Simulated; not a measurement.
## Grüneisen parameters and expansion of SnTe (Fm-3m)

Which modes of SnTe drive its thermal expansion?

Main program and level: unnamed code; DFT PBEsol, scalar-relativistic, plane waves, PAW; PAW set soft_1.

The database entry behind the starting cell differs from later determinations by our own check (about 0.3 % short), so it need not match the best structure at ambient conditions.

**1. The structure**

Symmetry: Fm-3m, No. 225, cubic system. Conventional cell: a = 6.302 Å, b = 6.302 Å, c = 6.302 Å, α = 90.00°, β = 90.00°, γ = 90.00°. Nearest to Sn lie 6 Te at 3.15 Å. Nearest to Te lie 6 Sn at 3.15 Å. Farther neighbours and most contacts between anions are not listed.

**2. Probe on a coarse mesh**

A cheap single point shows whether the cell is a metal or an insulator and how far it is from rest; that sets the k-mesh and the occupations of what follows.

Contents of input.yaml:

```yaml
crystal:
  lattice:
    - [0.0, 3.15085, 3.15085]
    - [3.15085, 0.0, 3.15085]
    - [3.15085, 3.15085, 0.0]
  atoms:
    - { symbol: Sn, position: [0.0, 0.0, 0.0] }
    - { symbol: Te, position: [0.5, 0.5, 0.5] }
kpoints:
  mp_grid: { grid: [6, 6, 6] }
hamiltonian:
  xc: pbesol
  pseudopotentials: { kind: paw, paw: { folder: soft_1 }, xc_functional: pbe }
scf:
  occupations: { method: gaussian, width: 0.1 }
  lower_state_search: "off"
output:
  forces: true
  stress: true
  eigenvalues: true
```

On the command line:

```bash
> dft run input.yaml --threads 8 --pin off --max-ram 16384MiB --backend cpu --events-out ev --progress --plain --runs-dir out
```

Numbers of over 12 decimals in the logs are rounded to 6 here.

The program printed:

```text
Engine: dft, aarch64-unknown-linux-gnu
Pseudopotentials: kind: paw
Pseudopotential: Sn, paw, valence charge 14, recommended cutoff 420 eV (normal), soft_1/Sn.paw
Pseudopotential: Te, paw, valence charge 16, recommended cutoff 420 eV (normal), soft_1/Te.paw
Functional definition: PBEsol
  exchange = pbesol_x
  correlation = pbesol_c
Crystal: 2 atoms, lattice volume = 62.562 Å³
Basis set: ecut = 420 eV, 1243 PW (Γ), exchange–correlation on 60×60×60 points (8 copies of the dense FFT grid, shifted against one another)
Bands: 19, of which v1, the nominal top of the filled ones, is band 15 counted from 1 (14 counted from 0)
Symmetry: 48 space group operations
Space group: Fm-3m (ITA 225), of the structure as read, at distance tolerance 4.0e-5 Å
k-points: 16 of 216
Non-local potential: Sn, projectors of the file, l = 0: 2, l = 1: 2, l = 2: 2, l = 3: 1
Non-local potential: Te, projectors of the file, l = 0: 2, l = 1: 2, l = 2: 2, l = 3: 1
PAW form: soft (Blöchl's): semilocal exchange-correlation on the pseudo side does not see the compensation charge
PAW frozen core: Sn, regenerated for the run's functional, and the local potential with it (the file was generated under x = pbe(κ = 0.804, μ = 0.219515), c = pbe(β = 0.066725))
PAW frozen core: Te, regenerated for the run's functional, and the local potential with it (the file was generated under x = pbe(κ = 0.804, μ = 0.219515), c = pbe(β = 0.066725))
PAW one-centre angular grid: Sn, 590 points (default); XC on 64 Gauss nodes
PAW one-centre angular grid: Te, 590 points (default); XC on 64 Gauss nodes
Initial density: superposition of atomic densities (chi_scale 0.1, normalization cell, long waves kept (reshape's long-wave potential 0.00 eV rms))
Initial wavefunctions: pseudopotential atomic-orbital guess
Functional: x = pbesol(κ = 0.804, μ = 0.123457), c = pbesol(β = 0.046)
SCF iter   1: F=—  HF=-12852.016562 eV  |F-HF|=—  |Δ(HF+E_count)|=         —  Δρ=1.05e-2  dr2=6.96e-2  ethr=3.10e-3  ⟨swp⟩=7.2  Hψ=1680  notcnv=0
preconditioner: auto → none  [insulator: Δε(μ)=0.154 eV  Ē_g=8.678 eV  σ=0.100 eV  W_gap=0.72  n_scr=14 (ndim 8)  ℏωp=14.8 eV  f_vac=0.000  D(μ)=0.23/eV (n_scr^D=0)  ε∞_Penn≈3.9]
SCF iter   2: F=—  HF=-12852.010010 eV  |F-HF|=—  |Δ(HF+E_count)|=   6.55e-3  Δρ=5.27e-3  dr2=1.85e-2  ethr=2.32e-4  ⟨swp⟩=1.3  Hψ=444  notcnv=0
SCF iter   3: F=—  HF=-12852.009523 eV  |F-HF|=—  |Δ(HF+E_count)|=   4.86e-4  Δρ=4.05e-4  dr2=4.34e-5  ethr=6.16e-5  ⟨swp⟩=2.7  Hψ=516  notcnv=0
SCF iter   4: F=—  HF=-12852.009539 eV  |F-HF|=—  |Δ(HF+E_count)|=   1.62e-5  Δρ=1.12e-4  dr2=7.01e-6  ethr=1.45e-7  ⟨swp⟩=2.0  Hψ=544  notcnv=0
iter 5 did not close the SCF: its close was put off for the readings that it lacked (scf_convergence_deferred on its scf_iter line)
SCF iter   5: F=-12852.009535 eV  HF=-12852.009535 eV  |F-HF|=3.11e-7  |Δ(HF+E_count)|=   4.73e-6  Δρ=2.37e-5  dr2=9.10e-8  ethr=2.34e-8  ⟨swp⟩=2.0  Hψ=548  notcnv=0
SCF iter   6: F=-12852.009535 eV  HF=-12852.009535 eV  |F-HF|=2.14e-9  |Δ(HF+E_count)|=   3.30e-7  Δρ=6.16e-6  dr2=1.42e-8  ethr=3.03e-10  ⟨swp⟩=4.8  Hψ=1727  notcnv=0
SCF 1 converged in 6 iterations: F = -12852.009535 eV  dr2 = 1.42e-8
  greatest PAW one-centre occupation: 0.998 electrons in one spin orbital (limit 2), on the Te atom at site 1 (counted from 0), in its partial waves of l = 2
SCF converged after 6 iterations
Free energy (F): -12852.009535 eV
Harris-Foulkes:  -12852.009535 eV  (|F-HF|=2.14e-9)
Internal energy: -12852.008269 eV  (E = F + TS)
E sigma→0 (E₀):  -12852.008902 eV
Entropy (-TS):   -0.001266 eV (-0.633 meV/atom)
Fermi energy:    9.564921 eV
--- Per-component energies (eV) ---
  E_band       = -356.278434
  E_kinetic    = 339.191026
  E_local      = -2683.688025  (includes V_loc(G=0)·N_el)
  E_nonlocal   = 215.401749
  E_hartree    = 1336.489456
  E_xc         = -246.369179
  E_vxc        = -182.325330  (∫ρ·V_xc dr)
  E_paw        = -8888.202801  (= ΣΔE_a)
  E_vpaw       = -717.831318  (= ΣTr[D̂ρ^β])
  E_aug_tail   = 0.000379  (compensation charges beyond the density's cutoff)
  E_ewald      = -2925.490525
  E_core_change = 0.659651  (= ΣΔE_core)
  E_smearing   = -0.001266  (= −TS)
  E_closure    = -0.000000  (closes the sum)
  Σ components = -12852.009535   (vs F -12852.009535, Δ=0.00e0)
--- Forces (eV/Å), atoms counted from 1 ---
  atom   1  Sn    -0.00000000     0.00000000    -0.00000000
  atom   2  Te     0.00000000     0.00000000    -0.00000000
  max |Σ_I F_I| component: 2.46e-29 eV/Å
--- Stress (GPa, compression-positive) ---
       -0.325850       0.000000      -0.000000
        0.000000      -0.325850      -0.000000
        0.000000       0.000000      -0.325850
  P = ⅓ Tr σ = -0.3259 GPa (-3.259 kbar)
--- Band table (eV; the first three rows and the last of 16) ---
  k-point 0: bands = [... 11 lower, 4.8229, 7.4144, 7.4144, 7.4144, 12.8785, 12.8785, 12.8785, 14.2859]
  k-point 1: bands = [... 11 lower, 3.7157, 7.4566, 7.4566, 8.1437, 11.8340, 11.8340, 11.8608, 14.2440]
  k-point 2: bands = [... 11 lower, 2.0437, 7.6112, 7.6112, 8.9173, 10.4848, 10.4848, 10.5145, 15.3470]
  k-point 15: bands = [... 11 lower, 2.3330, 4.3007, 5.1854, 7.6548, 11.6445, 12.9383, 14.9242, 15.1132]
```

Elapsed: 0.38 s, on 8 threads of Arm Neoverse V2, shared host; peak memory 0.35 GiB; 1.6 s of CPU time.

Numbers from this step:

* pressure: -0.3259 GPa
* volume per atom: 31.28 Å³/atom
* gap on the k-mesh: 0.1415 eV

The start is under -0.33 GPa at this level and looks like an insulator or semiconductor on this mesh.

**3. Relaxation**

Phonons are second derivatives about a minimum, so cell and atoms are relaxed first, inside the symmetry of the start.

input.yaml, the sections that differ from step 2:

```yaml
kpoints:
  mp_grid: { grid: [10, 10, 10] }
scf:
  occupations: { method: gaussian, width: 0.01 }
  lower_state_search: "off"
output:
  forces: true
  stress: true
  eigenvalues: true
  write_density: true
  write_potential: true
  elf: true
  volumetric_format: npy
relax:
  adjacent_minimum: "off"
  f_tol: 0.005
  max_steps: 80
  cell: { stress_tol: 0.05 }
# crystal, hamiltonian: as in step 2
```

The program printed:

```text
[...]
Crystal: 2 atoms, lattice volume = 62.562 Å³
Basis set: ecut = 420 eV, 1243 PW (Γ), exchange–correlation on 60×60×60 points (8 copies of the dense FFT grid, shifted against one another)
Bands: 19, of which v1, the nominal top of the filled ones, is band 15 counted from 1 (14 counted from 0)
Symmetry: 48 space group operations
[...]
k-points: 47 of 1000
[...]
SCF iter   1: F=—  HF=-12852.013088 eV  |F-HF|=—  |Δ(HF+E_count)|=         —  Δρ=1.07e-2  dr2=7.16e-2  ethr=3.10e-3  ⟨swp⟩=7.5  Hψ=5144  notcnv=0
[...]
SCF iter   6: F=-12852.007182 eV  HF=-12852.007182 eV  |F-HF|=7.04e-9  |Δ(HF+E_count)|=   3.30e-7  Δρ=6.21e-6  dr2=1.57e-8  ethr=3.33e-10  ⟨swp⟩=10.8  Hψ=7233  notcnv=0
SCF 1 converged in 6 iterations: F = -12852.007182 eV  dr2 = 1.57e-8
[...]
relax step   1: F+E_penalty+E_count = -12852.00718223 eV  Δ(F+E_penalty+E_count) = +0.000e0 eV  max|allowed force component| = 1.509e-29 eV/Å  Δτ_max = 0.0000 Å  P = -0.300 GPa  Ω = 62.562 Å³  (6 SCF iters, dr2 threshold 1.00e-7 eV, accepted)
Crystal: 2 atoms, lattice volume = 62.017 Å³
[...]
iter 1 solved again at ethr=4.41e-7 eV; its pass at ethr=3.10e-3 eV (dr2=1.32e-4 eV) is discarded
[...]
SCF iter   6: F=-12852.007575 eV  HF=-12852.007575 eV  |F-HF|=3.64e-12  |Δ(HF+E_count)|=  1.16e-10  Δρ=7.94e-8  dr2=6.27e-12  ethr=1.00e-12  ⟨swp⟩=5.0  Hψ=4490  notcnv=0
SCF 2 converged in 6 iterations: F = -12852.007575 eV  dr2 = 6.27e-12
relax step   2: F+E_penalty+E_count = -12852.00757536 eV  Δ(F+E_penalty+E_count) = -3.931e-4 eV  max|allowed force component| = 4.562e-29 eV/Å  Δτ_max = 0.0000 Å  P = +0.111 GPa  Ω = 62.017 Å³  energy of the carried Pulay correction = +6.522e-5 eV  (6 SCF iters, dr2 threshold 2.00e-7 eV, accepted)
Crystal: 2 atoms, lattice volume = 62.163 Å³
[...]
SCF iter   6: F=-12852.007608 eV  HF=-12852.007608 eV  |F-HF|=0.00e0  |Δ(HF+E_count)|=  9.09e-12  Δρ=2.20e-8  dr2=2.32e-13  ethr=1.00e-12  ⟨swp⟩=5.3  Hψ=3952  notcnv=0
SCF 3 converged in 6 iterations: F = -12852.007608 eV  dr2 = 2.32e-13
relax step   3: F+E_penalty+E_count = -12852.00760785 eV  Δ(F+E_penalty+E_count) = -3.249e-5 eV  max|allowed force component| = 6.258e-29 eV/Å  Δτ_max = 0.0000 Å  P = -0.001 GPa  Ω = 62.163 Å³  energy of the carried Pulay correction = +4.762e-5 eV  (6 SCF iters, accepted)
[...]
SCF iter   1: F=—  HF=-12852.007553 eV  |F-HF|=—  |Δ(HF+E_count)|=         —  Δρ=5.23e-6  dr2=3.11e-9  ethr=1.50e-7  ⟨swp⟩=3.0  Hψ=7813  notcnv=0
eigensolver tolerance schedule: the retry pair's looser diagonalisation over-reported the residual by 14446.56 of it (diagonalisation noise at 2.32 of the residual, at the tolerance the schedule requests for it); recorded, not acted on — ethr = c·dr2/N_el stays at c = 1.0e-1
SCF iter   2: F=—  HF=-12852.007557 eV  |F-HF|=—  |Δ(HF+E_count)|=   3.93e-6  Δρ=2.50e-6  dr2=7.02e-10  ethr=1.04e-11  ⟨swp⟩=3.2  Hψ=2078  notcnv=0
[...]
SCF iter   8: F=-12852.007557 eV  HF=-12852.007557 eV  |F-HF|=3.64e-12  |Δ(HF+E_count)|=  3.64e-12  Δρ=2.37e-10  dr2=6.07e-17  ethr=1.00e-12  ⟨swp⟩=3.1  Hψ=2700  notcnv=0
SCF 4 converged in 8 iterations: F = -12852.007557 eV  dr2 = 6.07e-17
relax step   4: F+E_penalty+E_count = -12852.00755732 eV  Δ(F+E_penalty+E_count) = +5.052e-5 eV  max|allowed force component| = 2.932e-29 eV/Å  Δτ_max = 0.0000 Å  P = -0.001 GPa  Ω = 62.163 Å³  stress off target by 1.30e-3 GPa  SCF on the basis re-selected at this cell (its energy is not comparable with the rows above)  (8 SCF iters)
basis re-selected at this cell: Δ(F+E_penalty+E_count) = +5.052e-5 eV, ΔP = -0.000 GPa vs the last step (what re-selecting the basis moved, of the pressure what is left beyond the Pulay correction that the steps carried, after the strain that the cell walked since its last selection, with what the two solves' SCF thresholds leave and, on support functions, any second-order correction that the steps lacked; it is no m [...]
SCF converged after 8 iterations
Free energy (F): -12852.007557 eV
[...]
Internal energy: -12852.007557 eV  (E = F + TS)
E sigma→0 (E₀):  -12852.007557 eV
Fermi energy:    9.672372 eV
[...]
--- Stress (GPa, compression-positive) ---
       -0.001297      -0.000000      -0.000000
       -0.000000      -0.001297      -0.000000
       -0.000000      -0.000000      -0.001297
  P = ⅓ Tr σ = -0.0013 GPa (-0.013 kbar)
--- Band table (eV; the first three rows and the last of 47) ---
  k-point 0: bands = [... 11 lower, 4.9523, 7.4974, 7.4974, 7.4974, 12.9945, 12.9945, 12.9945, 14.3748]
  k-point 1: bands = [... 11 lower, 4.4604, 7.5114, 7.5114, 7.8496, 12.5207, 12.5207, 12.5347, 14.2913]
  k-point 2: bands = [... 11 lower, 3.4700, 7.5608, 7.5608, 8.4341, 11.6387, 11.6387, 11.6794, 14.4363]
  k-point 46: bands = [... 11 lower, 2.3049, 4.5057, 5.0520, 8.3100, 11.0670, 13.4955, 14.8875, 15.2777]
--- Relaxed structure (3 steps of the walk, 3 accepted, 1 SCFs on fresh bases) ---
  F+E_penalty+E_count = -12852.00755732 eV   max|allowed force component| = 2.932e-29 eV/Å   (the final SCF, on the basis selected at the relaxed cell)
  cell:  # Å, volume = 62.1630 Å³
    - [0, 3.144131, 3.144131]
    - [3.144131, 0, 3.144131]
    - [3.144131, 3.144131, 0]
  atoms:
    - { symbol: Sn, position: [0, 0, 0] }
    - { symbol: Te, position: [0.500000, 0.500000, 0.500000] }
```

Elapsed: 2.4 s, on 8 threads; peak memory 0.42 GiB.

The steps of the relaxation:

```tsv
step	energy less that of the first step (eV)	largest force component (eV/Å)	pressure (GPa)	volume (Å³)
1	0.0000	0.0000	-0.30	62.56
2	-0.0004	0.0000	0.11	62.02
3	-0.0004	0.0000	0.00	62.16
4*	-0.0004	0.0000	0.00	62.16
```

Relaxation steps marked * repeat the geometry before them on a plane-wave basis chosen anew for their cell, so energy and pressure can jump there.

The run keeps the 48 symmetry operations that it works with, so distortions that break them were not tested.

```tsv
conventional cell, symmetrised	before	after	change
a (Å)	6.302	6.288	-0.2 %
b (Å)	6.302	6.288	-0.2 %
c (Å)	6.302	6.288	-0.2 %
volume (Å³/atom)	31.28	31.08	-0.6 %
```

Final coordinates:

```cif
data_structure
_symmetry_space_group_name_H-M 'P 1'
_symmetry_Int_Tables_number 1
_cell_length_a 4.4465
_cell_length_b 4.4465
_cell_length_c 4.4465
_cell_angle_alpha 60.000
_cell_angle_beta 60.000
_cell_angle_gamma 60.000
_cell_volume 62.16
loop_
_atom_site_label
_atom_site_type_symbol
_atom_site_fract_x
_atom_site_fract_y
_atom_site_fract_z
_atom_site_occupancy
Sn1 Sn 0.00000 0.00000 0.00000 1
Te2 Te 0.50000 0.50000 0.50000 1
```

Numbers from this step:

- pressure: -0.001297 GPa
- gap on the k-mesh: 0.1604 eV
- volume per atom: 31.08 Å³/atom

Valence density in the ac plane of the conventional cell at fractional y = 0.000, with atoms of Sn and Te within 0.2 Å of it. It is the smooth field of the valence electrons, not physical close to the nuclei.

Values in e/Å³, 9 rows by 16 columns, each cell a mean:
```
 6  3  1  0  0  0  2  6  8  3  1  0  0  0  2  5
 0  0  0  0  0  0  0  0  1  0  0  0  0  0  0  0
 0  0  0  0  0  0  0  0  0  0  0  0  0  0  0  0
 4  2  1  0  0  0  1  3  4  2  0  0  0  0  1  3
14  5  1  0  0  0  3  8 10  5  1  0  0  1  3 11
 2  1  0  0  0  0  1  2  2  1  0  0  0  0  1  2
 0  0  0  0  0  0  0  0  0  0  0  0  0  0  0  0
 1  0  0  0  0  0  0  1  1  1  0  0  0  0  0  1
 9  4  1  0  0  0  2  9 12  4  1  0  0  0  2  7
```
Columns run along a (6.3 Å), rows up along c (6.3 Å), edges of the conventional cell, whose origin can differ from the input's. Atoms in or near the plane, at fractional coordinates: Sn at (0.00, 0.00), Sn at (0.50, 0.50), Te at (0.50, 0.00), Te at (0.00, 0.50).

ELF in the ac plane of the conventional cell at fractional y = 0.000, with atoms of Sn and Te within 0.2 Å of it. It is the smooth field of the valence electrons, not physical close to the nuclei.

Values, 9 rows by 16 columns, each cell a mean:
```
0.09 0.20 0.32 0.34 0.48 0.58 0.40 0.20 0.16 0.31 0.53 0.57 0.37 0.33 0.26 0.12
0.35 0.33 0.27 0.18 0.23 0.44 0.55 0.56 0.56 0.56 0.51 0.31 0.17 0.23 0.31 0.34
0.55 0.53 0.42 0.22 0.13 0.20 0.32 0.38 0.39 0.35 0.26 0.14 0.16 0.34 0.50 0.55
0.27 0.39 0.56 0.53 0.33 0.32 0.30 0.20 0.17 0.25 0.32 0.31 0.43 0.59 0.48 0.31
0.05 0.19 0.48 0.59 0.41 0.33 0.21 0.03 0.01 0.11 0.31 0.36 0.53 0.57 0.32 0.08
0.39 0.48 0.58 0.48 0.28 0.29 0.31 0.26 0.24 0.30 0.32 0.27 0.37 0.57 0.53 0.41
0.51 0.47 0.34 0.16 0.11 0.21 0.35 0.43 0.44 0.40 0.28 0.14 0.12 0.26 0.42 0.50
0.30 0.32 0.29 0.22 0.29 0.52 0.57 0.52 0.50 0.54 0.56 0.39 0.22 0.26 0.32 0.31
0.04 0.14 0.31 0.35 0.51 0.58 0.35 0.12 0.09 0.24 0.50 0.58 0.40 0.33 0.23 0.06
```
Columns run along a (6.3 Å), rows up along c (6.3 Å), edges of the conventional cell, whose origin can differ from the input's. Atoms in or near the plane, at fractional coordinates: Sn at (0.00, 0.00), Sn at (0.50, 0.50), Te at (0.50, 0.00), Te at (0.00, 0.50).

Electrostatic potential energy in the ac plane of the conventional cell at fractional y = 0.000, with atoms of Sn and Te within 0.2 Å of it. With pseudopotentials it is smooth inside the atoms' cores, unlike the true potential.

Values in eV, 9 rows by 16 columns, each cell a mean:
```
  0 -14  -7   8   9   1 -18  -7  -1 -17  -8   8   9   1 -16  -5
 -2   3   8  11  12  10   6  -1  -2   3   9  12  12  10   6   0
  5   7  10  12  12  11   8   6   5   7  10  12  12  11   9   6
-11 -16  -2   9  10   4 -11 -12  -9 -14  -2   9  10   4 -13 -14
 18 -10 -14   6   8  -2 -17  10  17  -8 -12   6   8  -3 -20  11
-15 -12   2  10  11   6  -6 -12 -12 -10   2  10  11   7  -6 -14
  7   9  11  12  12  11  10   8   7   9  11  12  12  12  10   8
 -8  -3   6  10  11   9   1  -8 -10  -4   6  11  11   8   1  -7
 10 -11 -10   7   9  -1 -20   3  10 -13 -12   7   9  -1 -17   3
```
Columns run along a (6.3 Å; values clipped at the 3rd and 97th percentile), rows up along c (6.3 Å), edges of the conventional cell, whose origin can differ from the input's. Atoms in or near the plane, at fractional coordinates: Sn at (0.00, 0.00), Sn at (0.50, 0.50), Te at (0.50, 0.00), Te at (0.00, 0.50).

(Continued in part 2 of 4.)

[Logs are printed without paths, hosts, clocks, repeated set-up lines and the standing remarks that a program may print on its own settings, such as how far it seeks lower states.]

[Hosts, paths, dates, database ids (printed as entryN), source tags and the programs' standing remarks are cut or masked in the printed files.]

[A step with changed settings may run another functional than the one named; its input shows which.]

[Of the runs on displaced cells, only some may be shown.]
